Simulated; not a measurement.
# Honeycomb AlN monolayer in a perpendicular field, part 2 of 2

Wanted: the out-of-plane response of the honeycomb AlN monolayer. A positive field points along +c.

Plane-wave DFT, PBE-D3(BJ), built-in PAW.

So far. Step 2 (Relaxing the slab): The lattice constant a goes from 3.130 to 3.122 Å.

### Step 3. Single point, field 0

A sawtooth potential applies the field, turning back in the middle of the vacuum. With the dipole correction the typed value is the field outside the slab. The induced dipole is small, so the SCF threshold is tight.

The cell differs from the one that the last finished run ended in (c 31.000 → 18.000 Å).

The input, input.yaml:

```yaml
crystal:
  lattice:
    - [3.1215261119, 0.0, 0.0]
    - [-1.5607630559, 2.7033209115, 0.0]
    - [0.0, 0.0, 18.0]
  atoms:
    - { symbol: "N", position: [0.6666666667, 0.3333333333, 0.5] }
    - { symbol: Al, position: [0.3333333333, 0.6666666667, 0.5] }
kpoints:
  mp_grid: { grid: [18, 18, 1] }
  band_path:
    path: [[0, 0, 0], [0.5, 0, 0], [0.33333333, 0.33333333, 0], [0, 0, 0]]
    npoints: 16
hamiltonian:
  xc: pbe
  dispersion: d3bj
scf:
  occupations: { method: fermi_dirac, width: 0.02585 }
  convergence: { dr2_threshold: 1.0e-10 }
efield:
  axis: 3
  dipole_correction: true
  ramp_position: 0.97
  ramp_width: 0.06
  amplitude: 0
output:
  dos: { projected: true, e_range: [-6, 5] }
  write_potential: true
  write_density: true
  volumetric_format: npy
  elf: true
```

Command:

```bash
$ dft run input.yaml --threads 2 --pin off --max-ram 3072MiB --backend cpu --events-out ev --progress --plain --runs-dir out
```

Numbers of over 12 decimals in the logs are rounded to 6 here.

The program printed:

```text
[...]
Crystal: 2 atoms, lattice volume = 151.893 Å³
Basis set: ecut = 420 eV, 2941 PW (Γ)
Bands: 8, of which v1, the nominal top of the filled ones, is band 4 counted from 1 (3 counted from 0)
Symmetry: 6 space group operations
k-points: 37 of 324 (time reversal used)
[...]
SCF iter   1: F=—  HF=-923.415325 eV  |F-HF|=—  |Δ(HF+E_count)|=         —  Δρ=8.77e-4  dr2=9.45e-4  ethr=1.77e-3  p=0.000 e·Å  D=4.88e-15 V/Å  ΔV_dip=-0.00 eV  dr2_dipole=5.31e-10  V_vac-E_F(+/−)=3.72/3.72 eV  ⟨swp⟩=7.1  Hψ=2741  notcnv=0
efield: sawtooth ramp at fractional position 0.9700 (set: `efield.ramp_position`, or a place that a band, a saddle search or an elastic batch's reference lends), width 0.0600; the density the first Hamiltonian is built on has a dipole p = 0.000 e·Å; the dipole correction subtracts the counter field D = 4.88e-15 V/Å, which shifts the + side's vacuum level by -0.00 eV against the − side's; the planar-averaged density in the ramp window peaks in size at 1.2e-5 e/Å³
[...]
SCF iter   2: F=—  HF=-923.417361 eV  |F-HF|=—  |Δ(HF+E_count)|=   2.04e-3  Δρ=4.42e-4  dr2=2.37e-4  ethr=1.18e-5  p=-0.000 e·Å  D=-1.78e-5 V/Å  ΔV_dip=0.00 eV  dr2_dipole=1.44e-9  V_vac-E_F(+/−)=3.78/3.78 eV  ⟨swp⟩=2.5  Hψ=892  notcnv=0
[...]
SCF iter   8: F=-923.418520 eV  HF=-923.418520 eV  |F-HF|=8.54e-11  |Δ(HF+E_count)|=   2.06e-9  Δρ=1.36e-7  dr2=2.07e-11  ethr=1.25e-12  p=-0.000 e·Å  D=-2.74e-7 V/Å  ΔV_dip=0.00 eV  dr2_dipole=3.44e-13  V_vac-E_F(+/−)=3.84/3.84 eV  ⟨swp⟩=2.6  Hψ=1120  notcnv=0
the search or the solves at the SCF's close seem to have found levels that the self-consistency loop had missed (the run counts 4). By its estimate they hold under 1e-12 electrons; where the run keeps them, the occupations were computed again with them
SCF 1 converged in 8 iterations: F = -923.418520 eV  dr2 = 2.07e-11
[...]
NSCF: frozen V_eff on 49 k-points
efield: sawtooth ramp at fractional position 0.9700 (kept from the solve that this one continues, or follows in the run), width 0.0600; the density the first Hamiltonian is built on has a dipole p = -0.000 e·Å; the dipole correction subtracts the counter field D = -2.74e-7 V/Å, which shifts the + side's vacuum level by +0.00 eV against the − side's; the planar-averaged density in the ramp window peaks in size at 1.2e-7 e/Å³
[...]
SCF converged after 8 iterations
Free energy (F): -923.418520 eV
[...]
Internal energy: -923.418520 eV  (E = F + TS)
E sigma→0 (E₀):  -923.418520 eV
Fermi energy:    -2.134556 eV
Dipole field:    D = 0.000001 V/Å  (p = 0.000001 e·Å, saw-weighted, corrected)
Work function:   Φ+ = 3.8406 eV   Φ− = 3.8406 eV
Levels:          The Fermi level and band energies are counted from a zero that moves with the ramp; work functions are not
[...]
--- Band table (eV; the first three rows and the last of 37) ---
[...]
```

Wall time 2.3 s (2 threads of AMD EPYC 9R14 (Zen 4), shared host); peak memory 0.48 GiB; 4.4 s of CPU time.

Reading the cycles: dr2 is the Hartree energy of the density residual (eV), the measure of convergence; HF is the Harris–Foulkes estimate of the energy, which meets the free energy F at convergence.

This step gave:

```
dipole along the normal            : 5.30e-7 e·Å
gap along the path                 : 2.921 eV
smallest direct gap along the path : 3.631 eV
ionisation energy, upper face      : 5.320 eV
electron affinity, upper face      : 2.399 eV
gap, the smaller of path and mesh  : 2.921 eV
```

Running mean over a fixed 2.7 Å (it still follows the layers) of the planar mean; the ramp of the sawtooth is left out. Table of electron's electrostatic potential energy less the Fermi level by z:

z (Å), electron's electrostatic potential energy less the Fermi level (eV) and a bar from the least value:
```
      3.0       3.84 ##############################
      3.5       3.84 ##############################
      4.0       3.84 ##############################
      4.5       3.84 ##############################
      5.0       3.84 ##############################
      5.5       3.83 ##############################
      6.0       3.78 ##############################
      6.5       3.58 #############################
      7.0       2.78 ##########################
      7.5       0.54 #################
      8.0      -2.28 #######
      8.5      -3.77 #
      9.0      -4.07 
      9.5      -3.77 #
     10.0      -2.28 #######
     10.5       0.54 #################
     11.0       2.78 ##########################
     11.5       3.58 #############################
     12.0       3.78 ##############################
     12.5       3.83 ##############################
     13.0       3.84 ##############################
     13.5       3.84 ##############################
     14.0       3.84 ##############################
     14.5       3.84 ##############################
     15.0       3.84 ##############################
```

The density of states has structure finer than the step of the table below, so its rows give means over 0.25 eV, whole bins alone (the curve runs from -6 to 3.43 eV). Peaks (eV: height): -5.640: 1.90, -3.460: 1.85, -3.220: 3.91, -2.990: 4.42, -2.770: 2.13, -2.640: 3.17, -1.780: 4.52.

Table of density of states by energy, zero at the Fermi level of the run, which the smearing sets inside the gap; means over each step:

energy (eV), density of states (states/eV a cell) and a bar:
```
    -5.75       1.47 #################
    -5.50       1.16 #############
    -5.25       0.59 #######
    -5.00       0.52 ######
    -4.75       0.59 #######
    -4.50       0.61 #######
    -4.25       0.66 #######
    -4.00       0.71 ########
    -3.75       1.06 ############
    -3.50       1.36 ###############
    -3.25       1.75 ####################
    -3.00       2.65 ##############################
    -2.75       1.82 #####################
    -2.50       2.02 #######################
    -2.25       1.60 ##################
    -2.00       1.20 ##############
    -1.75       2.06 #######################
    -1.50       0.65 #######
    -1.25       0.00 
    -1.00       0.00 
    -0.75       0.00 
    -0.50       0.00 
    -0.25       0.00 
     0.00       0.00 
     0.25       0.00 
     0.50       0.00 
     0.75       0.00 
     1.00       0.00 
     1.25       0.00 
     1.50       0.12 #
     1.75       0.22 ###
     2.00       0.25 ###
     2.25       0.28 ###
     2.50       0.31 ####
     2.75       0.33 ####
     3.00       0.35 ####
     3.25       0.37 ####
```

The projected DOS per atom has structure finer than the step of the table below, so its rows give means over 0.25 eV, whole bins alone (the curve runs from -5.96 to 3.4 eV). Peaks (eV: height): -5.600: 0.919, -3.530: 0.804, -2.990: 1.58, -2.630: 1.23, -1.820: 1.08.

Layers: AlN from below. The projected DOS per atom by energy from the Fermi level; means over each step:

```csv
energy from the Fermi level (eV),projected DOS per atom (states/eV)
-5.75,0.734
-5.50,0.595
-5.25,0.300
-5.00,0.258
-4.75,0.290
-4.50,0.305
-4.25,0.325
-4.00,0.352
-3.75,0.529
-3.50,0.671
-3.25,0.849
-3.00,1.26
-2.75,0.906
-2.50,0.993
-2.25,0.778
-2.00,0.624
-1.75,0.889
-1.50,0.322
-1.25,7.4e-4
-1.00,0
-0.75,0
-0.50,0
-0.25,0
0.00,0
0.25,0
0.50,0
0.75,0
1.00,0
1.25,2.6e-4
1.50,0.0433
1.75,0.0795
2.00,0.0895
2.25,0.0983
2.50,0.107
2.75,0.113
3.00,0.120
3.25,0.129
```

Electronic bands along the path, in eV, zero at the Fermi level of the run, which the smearing sets inside the gap:

```csv
point,band 2,band 3,band 4,band 5,band 6,band 7,band 8
Γ,-3.74,-2.19,-2.19,1.44,3.41,3.81,4.81
halfway,-4.47,-2.94,-2.58,3.05,4.21,5.13,5.82
M,-6.31,-2.92,-1.77,3.86,4.69,6.85,8.07
halfway,-6.02,-3.83,-1.65,4.15,5.69,7.10,7.79
K,-5.30,-5.08,-1.48,4.58,6.64,6.83,7.69
halfway,-4.73,-3.01,-2.70,3.53,4.36,5.57,6.09
Γ,-3.74,-2.19,-2.19,1.44,3.41,3.81,4.81
```

The electronic bands as a text plot (rows in eV, shown from -6.3 to 4.8 only):

```
    4.6 |+      +        ++++++      +++++++++++++++++   +      +
    4.1 |  +++++++++++++++++   ++++++              +  +++++++++
    3.7 |+++++++     +      +++                     ++    +++++++
    3.2 |+         ++                                 +         +
    2.7 |        ++                                    ++
    2.3 |      ++                                        +++
    1.8 |  ++++                                             +++
    1.3 |++                                                    ++
    0.9 |
    0.4 |
   -0.1 |
   -0.5 |
   -1.0 |
   -1.4 |                         *************
   -1.9 |                *********             **
   -2.4 |*********** ****                        ***     ********
   -2.8 |   ***    ************                     *****   *
   -3.3 |    ******            ***               ***   *****
   -3.8 |****   *                 **            *      ***  *****
   -4.2 |        **                 **       ***      *
   -4.7 |          **                 **  ***       **
   -5.2 |            *                  **       ***
   -5.6 |             ***            ***  *******
   -6.1 |                ************
         Γ                   M           K                      Γ
```

ELF in the ca plane at fractional y = 0.333, with atoms of N within 0.2 Å of it. It is the smooth field of the valence electrons, not physical close to the nuclei.

Values, 5 rows by 16 columns, each cell a mean:
```
0.00 0.00 0.00 0.00 0.00 0.02 0.26 0.73 0.77 0.35 0.03 0.00 0.00 0.00 0.00 0.00
0.00 0.00 0.00 0.00 0.00 0.03 0.33 0.66 0.58 0.42 0.05 0.00 0.00 0.00 0.00 0.00
0.00 0.00 0.00 0.00 0.00 0.02 0.26 0.73 0.76 0.35 0.03 0.00 0.00 0.00 0.00 0.00
0.00 0.00 0.00 0.00 0.00 0.01 0.09 0.38 0.41 0.14 0.01 0.00 0.00 0.00 0.00 0.00
0.00 0.00 0.00 0.00 0.00 0.00 0.09 0.37 0.40 0.13 0.01 0.00 0.00 0.00 0.00 0.00
```
Columns run along c (18.0 Å), rows up along a (3.1 Å). Atoms in or near the plane, at fractional coordinates: N at (0.50, 0.67).

Electrostatic potential energy in the ca plane at fractional y = 0.333, with atoms of N within 0.2 Å of it. With pseudopotentials it is smooth inside the atoms' cores, unlike the true potential.

Ten even steps from '0' (-13 eV) to '9' (2 eV), each cell a mean:
```
99999999999999999999732689999999999999999999
99999999999999999999500189999999999999999999
99999999999999999999300089999999999999999999
99999999999999999999500189999999999999999999
99999999999999999999742689999999999999999999
99999999999999999998621478999999999999999999
99999999999999999987510368999999999999999999
99999999999999999998632578999999999999999999
```
Columns run along c (18.0 Å; values clipped at the 3rd and 97th percentile), rows up along a (3.1 Å). Atoms in or near the plane, at fractional coordinates: N at (0.50, 0.67).

Valence density in the ca plane at fractional y = 0.333, with atoms of N within 0.2 Å of it. It is the smooth field of the valence electrons, not physical close to the nuclei.

Ten steps, logarithmic in the rise over the least value, from '0' (0.0 e/Å³) to '9' (3.6 e/Å³), each cell a mean:
```
00000000000000000013577642000000000000000000
00000000000000000013699852100000000000000000
00000000000000000014799852100000000000000000
00000000000000000013689752100000000000000000
00000000000000000013567542000000000000000000
00000000000000000012344421000000000000000000
00000000000000000012333321000000000000000000
00000000000000000012345431000000000000000000
```
Columns run along c (18.0 Å), rows up along a (3.1 Å). Atoms in or near the plane, at fractional coordinates: N at (0.50, 0.67).

The gap is 2.92 eV, with the valence edge 5.32 eV and the conduction edge 2.40 eV under the upper vacuum level.

### Step 4. Atoms held, field 0.1 V/Å

Changes to input.yaml since step 3:

```diff
@@ -24,5 +24,4 @@
   ramp_width: 0.06
-  amplitude: 0
+  amplitude: 0.1
 output:
-  dos: { projected: true, e_range: [-6, 5] }
   write_potential: true
@@ -30,2 +29 @@
   volumetric_format: npy
-  elf: true
```

The program printed:

```text
[...]
Crystal: 2 atoms, lattice volume = 151.893 Å³
Basis set: ecut = 420 eV, 2941 PW (Γ)
Bands: 8, of which v1, the nominal top of the filled ones, is band 4 counted from 1 (3 counted from 0)
Symmetry: 6 space group operations
k-points: 37 of 324 (time reversal used)
[...]
SCF converged after 10 iterations
Free energy (F): -923.419155 eV
[...]
Internal energy: -923.419155 eV  (E = F + TS)
E sigma→0 (E₀):  -923.419155 eV
Fermi energy:    -2.137401 eV
Dipole field:    D = 0.015145 V/Å  (p = 0.012713 e·Å, saw-weighted, corrected)
Work function:   not extracted (applied field tilts the vacuum); planar V_es + V_field profile in the machine report
[...]
--- Band table (eV; the first three rows and the last of 37) ---
[...]
```

The job ended after 2.5 s (2 threads; peak memory 0.45 GiB; 4.8 s of CPU time).

The dipole is 0.0127 e·Å, and the gap 2.917 eV.

### Step 5. Single point, field -0.1 V/Å

Changes to input.yaml since step 4:

```diff
@@ -24,3 +24,3 @@
   ramp_width: 0.06
-  amplitude: 0.1
+  amplitude: -0.1
 output:
```

The program printed:

```text
[...]
Crystal: 2 atoms, lattice volume = 151.893 Å³
Basis set: ecut = 420 eV, 2941 PW (Γ)
Bands: 8, of which v1, the nominal top of the filled ones, is band 4 counted from 1 (3 counted from 0)
Symmetry: 6 space group operations
k-points: 37 of 324 (time reversal used)
[...]
Free energy (F): -923.419155 eV
[...]
Internal energy: -923.419155 eV  (E = F + TS)
E sigma→0 (E₀):  -923.419155 eV
Fermi energy:    -2.137400 eV
Dipole field:    D = -0.015145 V/Å  (p = -0.012713 e·Å, saw-weighted, corrected)
Work function:   not extracted (applied field tilts the vacuum); planar V_es + V_field profile in the machine report
[...]
--- Band table (eV; the first three rows and the last of 37) ---
[...]
[key lines of the parts left out:]
SCF converged after 10 iterations
```

Wall time 2.5 s (2 threads); peak memory 0.45 GiB; 4.8 s of CPU time.

The dipole is -0.0127 e·Å, and the gap 2.917 eV.

### Step 6. Response, atoms held

This step: plane-wave DFT, PBE-D3(BJ), built-in PAW; response to a field along the normal, atoms held.

The dipoles give the slope, and the difference of two potentials shows where the field is screened.

Numbers from this step:

```
equivalent conductor thickness p/(ε₀AE) : 2.726 Å
distance between the outer atoms        : 0 Å
```

Table of dipole of the cell by applied field:

```csv
applied field (V/Å),dipole of the cell (e·Å)
-0.1000,-0.0127
0.0000,5.3e-7
0.1000,0.0127
```

Local field over the applied field, running mean. From the potentials at -0.1 and 0.1 V/Å; running mean over 2.5 Å. Table of local field over applied field by z:

```csv
z (Å),local field over applied field
4.5,0.998
5.0,0.994
5.5,0.981
6.0,0.949
6.5,0.875
7.0,0.737
7.5,0.554
8.0,0.380
8.5,0.225
9.0,0.161
9.5,0.225
10.0,0.380
10.5,0.554
11.0,0.737
11.5,0.875
12.0,0.949
12.5,0.981
13.0,0.994
13.5,0.998
```

Electrons, planar mean, per unit field. Table of induced electron density by z:

z (Å), induced electron density (e/Å³ per V/Å) and a bar from the least value:
```
     4.03    0.00000 ###############
     4.32    0.00001 ###############
     4.75    0.00002 ###############
     5.04    0.00003 ###############
     5.47    0.00008 ###############
     5.76    0.00015 ################
     6.05    0.00027 ################
     6.48    0.00063 #################
     6.77    0.00106 ###################
     7.06    0.00172 ######################
     7.49    0.00310 ###########################
     7.78    0.00388 ##############################
     8.21    0.00329 ############################
     8.50    0.00096 ###################
     8.78   -0.00110 ###########
     9.22    0.00110 ###################
     9.50   -0.00096 ###########
     9.79   -0.00329 ##
    10.22   -0.00388 
    10.51   -0.00310 ###
    10.94   -0.00172 ########
    11.23   -0.00106 ###########
    11.52   -0.00063 #############
    11.95   -0.00027 ##############
    12.24   -0.00015 ##############
    12.53   -0.00008 ###############
    12.96   -0.00003 ###############
    13.25   -0.00002 ###############
    13.68   -0.00001 ###############
    13.97    0.00000 ###############
```

The smaller of the gaps on the path and on the k-mesh, counted as 0 under 0.03 eV. The gap stays at 2.92 eV for applied field from -0.1 to 0.1 V/Å.

By hand: between -0.1 and 0.1 V/Å the dipole changes by 0.02543 e·Å, a slope of 0.1271 e·Å²/V. A perfect conductor of thickness t has p = ε₀AEt, so t = 180.95 × 0.1271 / 8.438 = 2.73 Å (e/ε₀ = 180.95 V·Å, A in Å²).

The induced dipole is that of a conductor 2.73 Å thick.

### Step 7. Outcome

| Property | Result |
| --- | --- |
| gap without field | 2.92 eV |
| ionisation energy, upper face | 5.32 eV |
| electron affinity, upper face | 2.40 eV |
| equivalent conductor thickness, atoms held | 2.73 Å |

In words: The induced dipole equals that of a perfect conductor 2.73 Å thick, for a flat layer of atoms; an out-of-plane ε follows only once a thickness t is chosen, by 1 − 1/ε = 2.73 Å / t. The gap stays within 0.01 eV of 2.92 eV over the fields run, up to 0.1 V/Å in size. Semilocal functionals give gaps that are too small, and excitons are not included.

[Logs are printed without paths, hosts, clocks, repeated set-up lines and the standing remarks that a program may print on its own settings, such as how far it seeks lower states.]

[Hosts, paths, dates, database ids (printed as entryN), source tags and the programs' standing remarks are cut or masked in the printed files.]

[Maps of the electrostatic potential energy from the program leave out the sawtooth potential of an applied field or a dipole correction, so their vacuum need not be flat; planar profiles and work functions include it.]
